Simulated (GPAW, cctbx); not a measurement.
# TiTlTe2: deformation density and structure factors from DFT

Question: by how much does bonding change the X-ray structure factors of TiTlTe2, and what does a routine refinement make of it?

The cell comes from substitution in a known structure type and wasn't matched to any measured phase. All numbers below are calculated.

## 1. Relax the structure

The density hangs on the geometry, so cell and atoms are relaxed first, with the symmetry held. The cutoff is set higher than for the density because stress converges slowly with plane waves.

Settings: GPAW 26.7.0, PBE, 570 eV, 4×4×4 k-points, Fermi–Dirac width 0.1 eV, BFGS to 0.03 eV/Å.

```text
cell
1.0
     0.000000000    0.000000000    6.815000000
    -4.184500000    4.184500000    3.407500000
    -4.184500000   -4.184500000    3.407500000
Tl Te Ti
2 4 2
Direct
0.250000000 0.000000000 0.000000000
0.750000000 0.000000000 0.000000000
0.171000000 0.158000000 0.500000000
0.329000000 0.500000000 0.842000000
0.829000000 0.842000000 0.500000000
0.671000000 0.500000000 0.158000000
0.250000000 0.500000000 0.500000000
0.750000000 0.500000000 0.500000000
```

```console
$ OMP_NUM_THREADS=1 mpirun -n 4 gpaw python run.py > gpaw.log
```

```text
BFGS:    0      -34.451413        0.558580
BFGS:    1      -34.470564        0.512905
BFGS:    2      -34.536568        0.220932
BFGS:    3      -34.540960        0.193957
...
BFGS:   12      -34.619547        0.069977
BFGS:   13      -34.622427        0.050179
BFGS:   14      -34.624614        0.024536
cell  6.8392 7.0389 7.0389  76.35 60.93 60.93
volume 258.882 A^3, largest force 0.008 eV/A, largest stress 0.12 GPa
```

After 14 steps the volume has changed by +8.5 % and the energy by -0.173 eV; the largest stress left is 0.12 GPa. It took 9.2 min on 4 cores of Arm Neoverse V1 (shared host), peak memory 1.7 GiB.

Relaxed structure: I4/mcm (no. 140), a = 8.7009 Å, b = 8.7009 Å, c = 6.8392 Å, α = 90.00°, β = 90.00°, γ = 90.00°.

```csv
atom,mult.,x,y,z
Tl1,4,0,0,1/4
Te1,8,0.6682,0.8318,1/2
Ti1,4,1/2,0,3/4
```

## 2. Density and charge transfer

X-rays see the whole electron density, so the PAW density is rebuilt with its core regions. Subtracting spherical free atoms from the same code cancels the cores and leaves the deformation density Δρ, the part due to bonding.

Settings: PBE, 450 eV, 5×5×5 k-points, Fermi–Dirac width 0.1 eV; primitive cell of 8 atoms.

```console
$ OMP_NUM_THREADS=1 mpirun -n 4 gpaw python run.py > gpaw.log
```

```text
|iter:   1|       0s |  -35.365387 | -0.19 |       |
|iter:   2|       4s |  -35.126296 | -1.67 | -1.31 |
|iter:   3|       7s |  -34.563510 | -1.00 | -1.35 |
...
|iter:   9|      31s |  -34.353879c| -6.06 | -3.83 |
|iter:  10|      35s |  -34.353868c| -6.87 | -4.55c|
|iter:  11|      39s |  -34.353872c| -7.52c| -5.02c|
```

```text
grid (70, 70, 70)  electrons 414.000  moved by bonding 1.516 e
deformation density beyond 0.5 A of the nuclei: max 0.168, min -0.156 e/A^3
atom        x       y       z   Voronoi charge  moment
Tl1    0.2500  0.0000  0.0000      0.200       0.00
Tl2    0.7500  0.0000  0.0000      0.200       0.00
Te3    0.1682  0.1636  0.5000     -0.138       0.00
Te4    0.3318  0.5000  0.8364     -0.138       0.00
Te5    0.8318  0.8364  0.5000     -0.138       0.00
Te6    0.6682  0.5000  0.1636     -0.138       0.00
Ti7    0.2500  0.5000  0.5000      0.077       0.00
Ti8    0.7500  0.5000  0.5000      0.077       0.00
mean inner potential of superposed free atoms 15.840 V
total magnetic moment 0.000 muB
```

Deformation density in a plane through the shortest contact of the Te atom at the origin, in 0.01 e/Å³ (clipped at ±99); x from -1.6 to 4.3 Å, y from 2.4 down to -2.4 Å:

```text
 -1  -2  -4  -4  13   .   .   0   6   9   2  -3   .   .   1   0
 -1  -2  -2  -1   3  -4   3   2   3   6   3  -3  -4  -2   0   0
 -1  -1   1   4   8   8   4   2   2   4   6   7   8   5   2   0
  0   0   2   5   9   9   6   4   2   2   4   8  10   7   2   0
  0   0   1   1   1   1   4   5   3   1   2   1   5   2  -1  -1
 -1   0   0  -2   .  -4  -1   7   6   2  15   .   6  -1  -4  -3
  0   0   2   .   .   .  -2   9   9   0   .   .   .  -3  -5  -3
  0   0   3   0   .  -3   1   8   7   4  14   .  12  -1  -3  -2
  0   0   1   3   2   0   2   4   2  -1  -3  -2   1   1   1   0
  0   0   0   0   0   0   0   1  -1  -3  -5  -4  -1   2   2   1
 -1  -1   0   0  -1  -1   0   0  -1  -2  -3  -2   0   1   2   1
 -1  -1  -1   0   0  -1   0   0  -1  -1  -1  -1  -1   0   0   2
 -3  -2  -1   0   0  -1   0   0   0  -1  -1  -1  -2  -3  -4   7
```

Atoms in or within 0.15 Å of the plane: Te (0.0, 0.0), Ti (2.7, 0.0) Å. Dots mark points within about 0.45 Å of a nucleus; large values next to them are atomic features.

Te gains most (-0.14 e) and Tl loses most (+0.20 e); Te is the most electronegative element, but the order of the others doesn't follow electronegativity. Such charges fall far short of formal ones, since overlapping free atoms already put density on their neighbours. Along the shortest contact from the Te atom at the map's origin, Te–Ti at 2.68 Å, Δρ is +0.10 e/Å³ at the midpoint: a bond charge, the mark of covalency. Point values carry grid noise of about 0.01 e/Å³. The run needed 11 iterations, 51 s.

## 3. Structure factors

The Fourier components of Δρ, added to those of the free atoms, give the static X-ray structure factors; the Mott–Bethe relation turns them into the Fourier components V of the potential that fast electrons feel.

```text
static structure factors of the conventional cell: F in electrons, V (Mott-Bethe) in volts
   h  k  l      d  |F| table  |F| free   |F| DFT   change   |V| free  |V| DFT  change %
   1  1  0  6.1525   136.391   136.016   135.099   -0.918     0.204    0.103    -49.5
   2  0  0  4.3505   183.121   182.991   183.062    0.071     2.378    2.367     -0.5
   0  0  2  3.4196     3.087     2.706     1.878   -0.828     0.694    0.608    -12.3
   2  1  1  3.3821   268.406   268.580   269.258    0.679     4.214    4.145     -1.6
   2  2  0  3.0762   450.365   450.207   450.369    0.162     6.092    6.078     -0.2
   1  1  2  2.9889   302.300   302.427   302.582    0.154     2.702    2.690     -0.5
   3  1  0  2.7515   383.057   383.274   383.245   -0.029     3.834    3.836      0.0
   2  0  2  2.6885   521.398   521.218   520.894   -0.324     6.757    6.777      0.3
   2  2  2  2.2870   244.823   244.434   244.018   -0.415     2.623    2.642      0.7
   3  2  1  2.2757     7.901     7.906     7.228   -0.678     0.103    0.134     30.1
   4  0  0  2.1752   177.502   177.087   177.090    0.003     1.707    1.707     -0.0
   3  1  2  2.1437    48.443    48.414    49.009    0.596     0.687    0.712      3.5
   3  3  0  2.0508   109.940   110.064   109.711   -0.354     2.591    2.604      0.5
   4  1  1  2.0165   239.149   239.268   238.801   -0.466     2.919    2.936      0.6
```

The largest X-ray change is -0.92 e on 110, 0.7 % of |F|. For electrons V goes as (Z − F)/g², so a change of F counts against Z − F, which is small at low angle and wherever the atoms' terms cancel: |V| of 110 moves by -49.5 % (0.20 to 0.10 V) against -0.7 % in |F|. The last three rows still change by up to 0.60 e; the table stops while the angles are still low. The tabulated Hartree–Fock atoms differ from the free DFT atoms by up to 0.42 e, so the choice of reference atom matters too.

## 4. Refining ordinary atoms against data with bonding

Routine crystallography fits spherical atoms. To see the bias, intensities are simulated from tabulated atoms plus the DFT change ΔF, so that bonding alone can misfit (16364 reflections of the full sphere, merged to the counts below, to 0.4 Å, 1.5 % proportional noise plus counting noise, assumed isotropic U as listed, Δρ smeared by the mean U) and refined with cctbx over different ranges.

| range | data | R1 | GooF | U Tl1 (true 0.0027) | U Te1 (true 0.0032) | U Ti1 (true 0.0044) | largest shift (Å) | Δρ max, min (e/Å³) |
| --- | --- | --- | --- | --- | --- | --- | --- | --- |
| all data | 1166 | 0.0036 | 0.95 | 0.0027 | 0.0032 | 0.0044 | 0.0000 | 0.44, -0.46 |
| low resolution, d > 0.84 | 142 | 0.0028 | 1.03 | 0.0026 | 0.0032 | 0.0043 | 0.0000 | 0.25, -0.14 |
| high order, d < 0.75 | 973 | 0.0039 | 0.94 | 0.0027 | 0.0032 | 0.0044 | 0.0000 | 0.39, -0.40 |
| occupancies free, d > 0.7 | 233 | 0.0029 | 1.01 | 0.0027 | 0.0031 | 0.0044 | 0.0001 | 0.24, -0.20 |

With all data GooF is 0.95, so at this noise the bonding hardly shows; the top residual peak, near noise level, lies 0.41 Å from Ti and 2.44 Å from Te. No U is off by more than 3 s.u. at low resolution. With Tl1 held at 1 and the scale free, the other occupancies refine to Te1 0.999(0.001) and Ti1 0.998(0.003), within three s.u. of full.

## 5. Answer

Bonding moves 1.52 e in the primitive cell of TiTlTe2 and changes the structure factors of the conventional cell in the table above by at most 0.92 e (110, 0.7 %), and among reflections above 2 % of the strongest by up to 1.2 % (312). The shortest bond, Te–Ti, has Δρ = +0.10 e/Å³ at its midpoint, a covalent bond charge. With all data GooF is 0.95, so at this noise the bonding hardly shows. Limits: static density, frozen cores, no spin–orbit coupling.

[Outputs are excerpts: Python notices, other lines and further rows are left out; steps that failed or that the build refused (PBEsol, TPSS) are not shown.]

[Logs are printed without paths, hosts, clocks, repeated set-up lines and the standing remarks that a program may print on its own settings, such as how far it seeks lower states.]
